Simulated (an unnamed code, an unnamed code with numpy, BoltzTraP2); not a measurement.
# Cs3TeI (invented, antiperovskite type): Seebeck coefficient, 300 K against p-type doping, fitted and tested on a withheld row

System: Cs3TeI (invented, antiperovskite type), 1 I, 1 Te and 3 Cs in the cell, space group Pm-3m. Cell as run: a = 7.157, b = 7.157, c = 7.157 Å, angles 90.0, 90.0, 90.0°, 5 atoms. From the study “Carriers in Cs3TeI (invented, antiperovskite type)”.

Method: DFT PBEsol, scalar-relativistic, plane waves, PAW (unnamed code). Settings shared by all rows: cutoff 420 eV. The valence top is 3-fold degenerate, so holes have several branches whose masses depend on direction. Spin–orbit coupling, left out here, would split a branch off, which lowers the hole density of states and the p-type Seebeck coefficient. Semilocal functionals usually give gaps that are too small, and light masses that are too light along with them. Spin–orbit coupling is left out, which can shift and split bands of the heavier elements. The structure was built on a prototype and is not known to exist; its stability against other structures was not tested.

Boltzmann transport in rigid bands with a constant relaxation time, without phonon drag. Mean of the diagonal.

Results; the value marked ? is withheld:

```csv
p-type doping (cm⁻³),"Seebeck coefficient, 300 K (μV/K)"
1.000e17,853.6
1.000e18,655.2
3.000e18,?
1.000e19,457.3
3.000e19,363.9
1.000e20,264.8
3.000e20,183.0
1.000e21,107.7
```

**Question.** What Seebeck coefficient, 300 K should the row at p-type doping = 3.000e18 cm⁻³ hold? Fit a suitable law to the other rows.

**Law.** For a non-degenerate semiconductor the Seebeck coefficient moves by (k/e) ln 10 = 198 μV/K for each decade of carriers, a straight line in log10 n. Only rows with |S| over 200 μV/K (a picked bound, near the onset of degeneracy) and past any maximum of |S| are used. In symbols, S = c0 + c1 log10 n, with Seebeck coefficient, 300 K in μV/K.

**Fit.** Least squares on 5 rows: the means are 18.6954 for log10 n and 518.96 for the value; the sums about the means are Sxx = 5.76362 and Sxy = -1133.64. So c1 = Sxy/Sxx = -196.689 and c0 = 518.96 − c1 × 18.6954 = 4196.15.

```csv
p-type doping (cm⁻³),log10 n,computed,fit,computed − fit
1.000e17,17,853.6,852.44,1.16
1.000e18,18,655.2,655.75,-0.55
1.000e19,19,457.3,459.06,-1.76
3.000e19,19.477,363.9,365.24,-1.34
1.000e20,20,264.8,262.37,2.43
```

The slope is -197 μV/K a decade, 99 % of the non-degenerate 198.

**Prediction.** At p-type doping = 3.000e18 cm⁻³, log10 n = 18.477, so the law predicts 561.93 μV/K. The computed value is 560.7 μV/K, 1.23 below the prediction (0.2 % of it). The row lies between fitted rows, so this is an interpolation. The miss is smaller than the rms residual of the fit, 1.58.

Wall times in the study that this comes from, which may hold more runs than are used here (unnamed code, PBEsol, Cs3TeI, 5 atoms, k-mesh 4×4×4, cutoff 420 eV), all on 4 threads of Arm Neoverse V2, shared host:

| run | dense mesh | runs | wall time |
| --- | --- | --- | --- |
| SCF | – | 1 | 3 s |
| cell relaxation | – | 3 | 5 to 19 s each |
| SCF, dense-mesh levels and bands, from a saved state | 8×8×8 | 1 | 12 s |
| SCF and states at listed k-points, from a saved state | – | 1 | 20 s |

[Launcher and loader lines and one remark on files are left out of these logs.]

[Logs are printed without paths, hosts, clocks, repeated set-up lines and the standing remarks that a program may print on its own settings, such as how far it seeks lower states.]

[Hosts, paths, dates, database ids (printed as entryN), source tags and the programs' standing remarks are cut or masked in the printed files.]
